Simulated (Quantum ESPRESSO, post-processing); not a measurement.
# Si/GaP(110) interfaces, stepped through the in-plane cubic lattice constant, part 8 of 10

What law, if any, do the results for Si/GaP(110) interfaces follow against the in-plane cubic lattice constant?

Quantum ESPRESSO 7.5; plane-wave DFT, LDA, GBRV ultrasoft pseudopotentials.

So far. Step 17 (Variable-cell relaxation, 5.434 Å):  The last row is no step: it is a fresh SCF in the final cell with a new plane-wave basis, -0 meV from the row before.

## Step 19: Relaxing cell and ions, 5.434 Å

System of this step: GaP, held at a = 5.434 Å in the (110) plane. It takes space group Imm2 (No. 44, orthorhombic). Conventional cell: a = 3.824 Å, b = 3.842 Å, c = 5.434 Å, α = 90.00°, β = 90.00°, γ = 90.00°. Nearest to Ga lie 4 P at 2.35 Å. P has 4 Ga at 2.35 Å nearest. Farther neighbours are not listed.

m6.relax.in reads:

```
&control
  prefix = 'm6.relax'
  outdir = './out'
  pseudo_dir = './pseudo'
  nstep = 70
  forc_conv_thr = 0.0004
  calculation = 'vc-relax'
/
&system
  ibrav = 0
  nat = 4
  ntyp = 2
  ecutwfc = 48
  ecutrho = 240
  occupations = 'smearing'
  smearing = 'fd'
  degauss = 0.002
/
&electrons
  conv_thr = 1e-09
  mixing_beta = 0.4
  electron_maxstep = 120
/
&ions
/
&cell
  cell_dofree = 'z'
  press_conv_thr = 0.4
/
ATOMIC_SPECIES
  Ga  69.7230  ga_lda_v1.4.uspp.F.UPF
  P   30.9738  p_lda_v1.5.uspp.F.UPF
CELL_PARAMETERS angstrom
  5.43400000000000 0.00000000000000 0.00000000000000
  0.00000000000000 3.84241824896770 0.00000000000000
  0.00000000000000 0.00000000000000 3.82397464137265
ATOMIC_POSITIONS crystal
  Ga  0.000000000000 0.000000000000 0.000000000000
  P   0.250000000000 0.500000000000 0.000000000000
  Ga  0.500000000000 0.500000000000 0.500000000000
  P   0.750000000000 0.000000000000 0.500000000000
K_POINTS automatic
  3 4 4 0 0 0
```

Command:

```console
> OMP_NUM_THREADS=1 mpirun -n 4 pw.x -nk 2 -in m6.relax.in > m6.relax.out
```

The log of the run:

```text
[banner, memory and clock lines left out]
Program PWSCF v.7.5 starts
[...]
Message from routine setup:
[...]
number of electrons       =        48.00
     number of Kohn-Sham states=           29
     kinetic-energy cutoff     =      48.0000  Ry
     charge density cutoff     =     240.0000  Ry
[...]
number of k points=    18  Fermi-Dirac smearing, width (Ry)=  0.0020
[...]
Dense  grid:    33771 G-vectors     FFT dimensions: (  54,  36,  36)
[...]
Starting wfcs are   32 randomized atomic wfcs
[...]
estimated scf accuracy    <      14.22670235 Ry
[...]
estimated scf accuracy    <       1.89418758 Ry
[...]
estimated scf accuracy    <       0.20430907 Ry
[...]
estimated scf accuracy    <       0.00415444 Ry
[...]
estimated scf accuracy    <       0.00069104 Ry
[...]
estimated scf accuracy    <       0.00026755 Ry
[...]
estimated scf accuracy    <       0.00001593 Ry
[...]
estimated scf accuracy    <       0.00000248 Ry
[...]
estimated scf accuracy    <       0.00000032 Ry
[...]
estimated scf accuracy    <       0.00000001 Ry
[...]
estimated scf accuracy    <          3.8E-09 Ry
[...]
the Fermi energy is     8.4500 ev
!    total energy              =    -861.18345401 Ry
     estimated scf accuracy    <          3.5E-11 Ry
     smearing contrib. (-TS)   =      -0.00000000 Ry
     internal energy E=F+TS    =    -861.18345401 Ry
[...]
one-electron contribution =    -790.35978358 Ry
     hartree contribution      =     411.54843534 Ry
     xc contribution           =    -107.40923363 Ry
     ewald contribution        =    -374.96287214 Ry
     convergence has been achieved in  12 iterations
[...]
Total force =     0.002765     Total SCF correction =     0.000011
[...]
estimated scf accuracy    <       0.00000084 Ry
[...]
estimated scf accuracy    <       0.00000012 Ry
[...]
estimated scf accuracy    <       0.00000001 Ry
[...]
estimated scf accuracy    <          2.0E-09 Ry
[...]
the Fermi energy is     8.4752 ev
!    total energy              =    -861.18349501 Ry
     estimated scf accuracy    <          1.2E-10 Ry
     smearing contrib. (-TS)   =      -0.00000000 Ry
     internal energy E=F+TS    =    -861.18349501 Ry
[...]
one-electron contribution =    -790.07498973 Ry
     hartree contribution      =     411.43484853 Ry
     xc contribution           =    -107.41240694 Ry
     ewald contribution        =    -375.13094687 Ry
     convergence has been achieved in   5 iterations
[...]
Total force =     0.002392     Total SCF correction =     0.000061
[...]
estimated scf accuracy    <       0.00000103 Ry
[...]
estimated scf accuracy    <       0.00000015 Ry
[...]
estimated scf accuracy    <       0.00000001 Ry
[...]
estimated scf accuracy    <          2.7E-09 Ry
[...]
estimated scf accuracy    <          1.4E-10 Ry
[...]
the Fermi energy is     8.5026 ev
!    total energy              =    -861.18352850 Ry
     estimated scf accuracy    <          7.6E-12 Ry
     smearing contrib. (-TS)   =      -0.00000000 Ry
     internal energy E=F+TS    =    -861.18352850 Ry
[...]
one-electron contribution =    -789.76079181 Ry
     hartree contribution      =     411.30952663 Ry
     xc contribution           =    -107.41589036 Ry
     ewald contribution        =    -375.31637295 Ry
     convergence has been achieved in   6 iterations
[...]
Total force =     0.001811     Total SCF correction =     0.000006
[...]
estimated scf accuracy    <       0.00000237 Ry
[...]
estimated scf accuracy    <       0.00000038 Ry
[...]
estimated scf accuracy    <       0.00000003 Ry
[...]
estimated scf accuracy    <          6.4E-09 Ry
[...]
estimated scf accuracy    <          3.3E-10 Ry
[...]
estimated scf accuracy    <          2.9E-11 Ry
[...]
the Fermi energy is     8.5432 ev
!    total energy              =    -861.18354797 Ry
     estimated scf accuracy    <          3.1E-12 Ry
     smearing contrib. (-TS)   =      -0.00000000 Ry
     internal energy E=F+TS    =    -861.18354797 Ry
[...]
one-electron contribution =    -789.28765595 Ry
     hartree contribution      =     411.12087064 Ry
     xc contribution           =    -107.42112453 Ry
     ewald contribution        =    -375.59563813 Ry
     convergence has been achieved in   7 iterations
[...]
Total force =     0.000537     Total SCF correction =     0.000007
[...]
number of electrons       =        48.00
     number of Kohn-Sham states=           29
     kinetic-energy cutoff     =      48.0000  Ry
     charge density cutoff     =     240.0000  Ry
[...]
number of k points=    18  Fermi-Dirac smearing, width (Ry)=  0.0020
[...]
Dense  grid:    33603 G-vectors     FFT dimensions: (  54,  36,  36)
[...]
Starting wfcs are   32 randomized atomic wfcs
[...]
estimated scf accuracy    <      15.48373620 Ry
[...]
estimated scf accuracy    <       2.33742234 Ry
[...]
estimated scf accuracy    <       0.26476429 Ry
[...]
estimated scf accuracy    <       0.00294488 Ry
[...]
estimated scf accuracy    <       0.00064934 Ry
[...]
estimated scf accuracy    <       0.00034131 Ry
[...]
estimated scf accuracy    <       0.00000264 Ry
[...]
estimated scf accuracy    <       0.00000271 Ry
[...]
estimated scf accuracy    <       0.00000009 Ry
[...]
estimated scf accuracy    <          1.5E-09 Ry
[...]
estimated scf accuracy    <          6.9E-10 Ry
[...]
estimated scf accuracy    <          1.7E-11 Ry
[...]
the Fermi energy is     8.5383 ev
!    total energy              =    -861.18349165 Ry
     estimated scf accuracy    <          1.5E-12 Ry
     smearing contrib. (-TS)   =      -0.00000000 Ry
     internal energy E=F+TS    =    -861.18349165 Ry
[...]
one-electron contribution =    -789.28761057 Ry
     hartree contribution      =     411.12088955 Ry
     xc contribution           =    -107.42113250 Ry
     ewald contribution        =    -375.59563813 Ry
     convergence has been achieved in  13 iterations
[...]
Total force =     0.000534     Total SCF correction =     0.000001
[...]
```

Run time: 51 s. Hardware: 4 MPI ranks of Arm Neoverse V1, shared host; peak memory 0.35 GiB.

Step by step:

```
step  energy less that of the first step (eV)  largest force (eV/Å)  volume (Å³)
   1                                   0.0000                0.0356        79.84
   2                                  -0.0006                0.0308        79.74
   3                                  -0.0010                0.0233        79.62
   4                                  -0.0013                0.0069        79.44
   5                                  -0.0005                0.0069        79.44
```

```
     cell as run  before  after  change
           a (Å)   5.434  5.434  +0.0 %
           b (Å)   3.842  3.842  +0.0 %
           c (Å)   3.824  3.805  -0.5 %
volume (Å³/atom)   19.96  19.86  -0.5 %
```

Final coordinates:

```cif
data_structure
_symmetry_space_group_name_H-M 'P 1'
_symmetry_Int_Tables_number 1
_cell_length_a 5.4340
_cell_length_b 3.8424
_cell_length_c 3.8047
_cell_angle_alpha 90.000
_cell_angle_beta 90.000
_cell_angle_gamma 90.000
_cell_volume 79.44
loop_
_atom_site_label
_atom_site_type_symbol
_atom_site_fract_x
_atom_site_fract_y
_atom_site_fract_z
_atom_site_occupancy
Ga1 Ga 0.00062 0.00000 0.00000 1
P2 P 0.24938 0.50000 0.00000 1
Ga3 Ga 0.50062 0.50000 0.50000 1
P4 P 0.74938 0.00000 0.50000 1
```

 The last row is no step: it is a fresh SCF in the final cell with a new plane-wave basis, +1 meV from the row before.

Read from the output:

| Quantity | Value |
| --- | --- |
| free energy | -11716.9983 eV |
| Fermi energy | 8.538 eV |

## Step 20: SCF with pw.x, 5.434 Å

m6.bulk.in reads:

```
&control
  prefix = 'm6.bulk'
  outdir = './out'
  pseudo_dir = './pseudo'
  calculation = 'scf'
  tprnfor = .true.
/
&system
  ibrav = 0
  nat = 4
  ntyp = 2
  ecutwfc = 40
  ecutrho = 200
  occupations = 'smearing'
  smearing = 'fd'
  degauss = 0.002
  nbnd = 28
/
&electrons
  conv_thr = 1e-09
  mixing_beta = 0.4
  electron_maxstep = 120
/
ATOMIC_SPECIES
  Ga  69.7230  ga_lda_v1.4.uspp.F.UPF
  P   30.9738  p_lda_v1.5.uspp.F.UPF
CELL_PARAMETERS angstrom
  5.43400000000000 0.00000000000000 0.00000000000000
  0.00000000000000 3.84241824900000 0.00000000000000
  0.00000000000000 0.00000000000000 3.80469431400000
ATOMIC_POSITIONS crystal
  Ga  0.000620103600 0.000000000000 0.000000000000
  P   0.249379956500 0.500000000000 0.000000000000
  Ga  0.500619973900 0.500000000000 0.500000000000
  P   0.749379966000 0.000000000000 0.500000000000
K_POINTS automatic
  6 8 8 0 0 0
```

Command:

```console
> OMP_NUM_THREADS=1 mpirun -n 4 pw.x -nk 4 -in m6.bulk.in > m6.bulk.out
```

The log of the run:

```text
[banner, memory and clock lines left out]
Program PWSCF v.7.5 starts
[...]
Message from routine setup:
[...]
number of electrons       =        48.00
     number of Kohn-Sham states=           28
     kinetic-energy cutoff     =      40.0000  Ry
     charge density cutoff     =     200.0000  Ry
[...]
number of k points=   100  Fermi-Dirac smearing, width (Ry)=  0.0020
[...]
Dense  grid:    25595 G-vectors     FFT dimensions: (  48,  36,  36)
[...]
Starting wfcs are   32 randomized atomic wfcs
[...]
estimated scf accuracy    <      14.19429176 Ry
[...]
estimated scf accuracy    <       1.88925277 Ry
[...]
estimated scf accuracy    <       0.20378799 Ry
[...]
estimated scf accuracy    <       0.00871876 Ry
[...]
estimated scf accuracy    <       0.00031863 Ry
[...]
estimated scf accuracy    <       0.00028679 Ry
[...]
estimated scf accuracy    <       0.00000165 Ry
[...]
estimated scf accuracy    <       0.00000462 Ry
[...]
estimated scf accuracy    <       0.00000004 Ry
[...]
estimated scf accuracy    <          1.3E-09 Ry
[...]
the Fermi energy is     8.2887 ev
!    total energy              =    -861.18646657 Ry
     estimated scf accuracy    <          3.8E-11 Ry
     smearing contrib. (-TS)   =      -0.00000000 Ry
     internal energy E=F+TS    =    -861.18646657 Ry
[...]
one-electron contribution =    -789.29203794 Ry
     hartree contribution      =     411.11869627 Ry
     xc contribution           =    -107.41748676 Ry
     ewald contribution        =    -375.59563814 Ry
     convergence has been achieved in  11 iterations
[...]
Total force =     0.000484     Total SCF correction =     0.000013
[...]
```

It took 44 s on 4 MPI ranks; peak memory 0.4 GiB; 2.9 min of CPU time.

Read from the output:

- free energy: -11717.0388 eV
- Fermi energy: 8.289 eV
- valence top, on the run's zero: 7.780 eV
- conduction bottom, on the run's zero: 9.162 eV
- gap by band count: 1.382 eV

## Step 21: Ground state, 5.434 Å

System of this step: Si/GaP(110) superlattice, 6 + 6 layers, a = 5.434 Å in the plane. The cell holds 24 atoms: 12 Si, 6 Ga and 6 P. Its edges and angles: a = 5.434 Å, b = 3.842 Å, c = 22.882 Å, α = 90.0°, β = 90.0°, γ = 90.0°. The structure's axis is c.

m6.scf.in reads:

```
&control
  prefix = 'm6.scf'
  outdir = './out'
  pseudo_dir = './pseudo'
  calculation = 'scf'
  tprnfor = .true.
/
&system
  ibrav = 0
  nat = 24
  ntyp = 3
  ecutwfc = 40
  ecutrho = 200
  occupations = 'smearing'
  smearing = 'fd'
  degauss = 0.002
/
&electrons
  conv_thr = 1e-08
  mixing_beta = 0.4
  electron_maxstep = 160
  mixing_mode = 'TF'
  mixing_ndim = 12
/
ATOMIC_SPECIES
  Si  28.0850  si_lda_v1.uspp.F.UPF
  Ga  69.7230  ga_lda_v1.4.uspp.F.UPF
  P   30.9738  p_lda_v1.5.uspp.F.UPF
CELL_PARAMETERS angstrom
  5.43400000000000 0.00000000000000 0.00000000000000
  0.00000000000000 3.84241824900000 0.00000000000000
  0.00000000000000 0.00000000000000 22.88220290700000
ATOMIC_POSITIONS crystal
  Si  0.000339440900 0.000000000000 0.000000000000
  Si  0.249660560700 0.500000000000 0.000000000000
  Si  0.500339437900 0.500000000000 0.083530127552
  Si  0.749660560500 0.000000000000 0.083530127552
  Si  0.000339440900 0.000000000000 0.167060255105
  Si  0.249660560700 0.500000000000 0.167060255105
  Si  0.500339437900 0.500000000000 0.250590382657
  Si  0.749660560500 0.000000000000 0.250590382657
  Si  0.000339440900 0.000000000000 0.334120510209
  Si  0.249660560700 0.500000000000 0.334120510209
  Si  0.500339437900 0.500000000000 0.417650637762
  Si  0.749660560500 0.000000000000 0.417650637762
  Ga  0.000620103600 0.000000000000 0.501180765314
  P   0.249379956500 0.500000000000 0.501180765314
  Ga  0.500619973900 0.500000000000 0.584317304428
  P   0.749379966000 0.000000000000 0.584317304428
  Ga  0.000620103600 0.000000000000 0.667453843543
  P   0.249379956500 0.500000000000 0.667453843543
  Ga  0.500619973900 0.500000000000 0.750590382657
  P   0.749379966000 0.000000000000 0.750590382657
  Ga  0.000620103600 0.000000000000 0.833726921771
  P   0.249379956500 0.500000000000 0.833726921771
  Ga  0.500619973900 0.500000000000 0.916863460886
  P   0.749379966000 0.000000000000 0.916863460886
K_POINTS automatic
  4 6 1 0 0 0
```

Command:

```console
> OMP_NUM_THREADS=1 mpirun -n 4 pw.x -nk 2 -in m6.scf.in > m6.scf.out
```

The log of the run:

```text
[banner, memory and clock lines left out]
Program PWSCF v.7.5 starts
[...]
Message from routine setup:
[...]
number of electrons       =       192.00
     number of Kohn-Sham states=          115
     kinetic-energy cutoff     =      40.0000  Ry
     charge density cutoff     =     200.0000  Ry
[...]
number of k points=    12  Fermi-Dirac smearing, width (Ry)=  0.0020
[...]
Dense  grid:   153993 G-vectors     FFT dimensions: (  48,  36, 200)
[...]
Starting wfcs are  144 randomized atomic wfcs
[...]
estimated scf accuracy    <    1888.25915011 Ry
[...]
negative rho (up, down):  6.142E-01 0.000E+00
[...]
estimated scf accuracy    <    1329.04914336 Ry
[...]
negative rho (up, down):  7.513E-02 0.000E+00
[...]
estimated scf accuracy    <      53.89659410 Ry
[...]
negative rho (up, down):  3.112E-02 0.000E+00
[...]
estimated scf accuracy    <       6.98264045 Ry
[...]
negative rho (up, down):  9.441E-02 0.000E+00
[...]
estimated scf accuracy    <      15.45214825 Ry
[...]
negative rho (up, down):  1.138E-02 0.000E+00
[...]
estimated scf accuracy    <       6.01418988 Ry
[...]
estimated scf accuracy    <       0.92479792 Ry
[...]
estimated scf accuracy    <       0.08151538 Ry
[...]
estimated scf accuracy    <       0.07854686 Ry
[...]
estimated scf accuracy    <       0.03661436 Ry
[...]
estimated scf accuracy    <       0.01518821 Ry
[...]
estimated scf accuracy    <       0.00175863 Ry
[...]
estimated scf accuracy    <       0.00076914 Ry
[...]
estimated scf accuracy    <       0.00003593 Ry
[...]
estimated scf accuracy    <       0.00001049 Ry
[...]
estimated scf accuracy    <       0.00000840 Ry
[...]
estimated scf accuracy    <       0.00000084 Ry
[...]
estimated scf accuracy    <       0.00000076 Ry
[...]
estimated scf accuracy    <       0.00000008 Ry
[...]
estimated scf accuracy    <       0.00000007 Ry
[...]
estimated scf accuracy    <       0.00000003 Ry
[...]
estimated scf accuracy    <       0.00000001 Ry
[...]
estimated scf accuracy    <       0.00000001 Ry
[...]
the Fermi energy is     7.4194 ev
!    total energy              =   -2699.08855314 Ry
     estimated scf accuracy    <          1.7E-09 Ry
     smearing contrib. (-TS)   =      -0.00000010 Ry
     internal energy E=F+TS    =   -2699.08855304 Ry
[...]
one-electron contribution =   -5255.14387787 Ry
     hartree contribution      =    2695.53348778 Ry
     xc contribution           =    -373.98471943 Ry
     ewald contribution        =     234.50655648 Ry
     convergence has been achieved in  24 iterations
[...]
Total force =     0.045835     Total SCF correction =     0.000176
[...]
```

It took 9 min on 4 MPI ranks; peak memory 1.4 GiB; 36 min of CPU time.

Numbers from this step:

- free energy: -36722.9706 eV
- Fermi energy: 7.419 eV

## Step 22: The line-up

Read from the output:

| Quantity | Value |
| --- | --- |
| mean potential in the stack, first crystal | 2.243 eV |
| valence top over the bulk's mean potential, first crystal | 4.815 eV |
| conduction bottom over the bulk's mean potential, first crystal | 5.267 eV |
| slope of the running mean in the stack, first crystal | 1.61e-4 eV/Å |
| period along the stack, first crystal | 3.823 Å |
| mean potential in the stack, second crystal | 2.062 eV |
| valence top over the bulk's mean potential, second crystal | 4.733 eV |
| conduction bottom over the bulk's mean potential, second crystal | 6.115 eV |
| slope of the running mean in the stack, second crystal | -3.28e-4 eV/Å |
| period along the stack, second crystal | 3.805 Å |

(Continued in part 9 of 10.)

[Logs are printed without paths, hosts, clocks, repeated set-up lines and the standing remarks that a program may print on its own settings, such as how far it seeks lower states.]

[Hosts, paths, dates, database ids (printed as entryN), source tags and the programs' standing remarks are cut or masked in the printed files.]

[Maps of the electrostatic potential energy from the unnamed code leave out the sawtooth potential of an applied field or a dipole correction, so their vacuum need not be flat; planar profiles and work functions include it.]
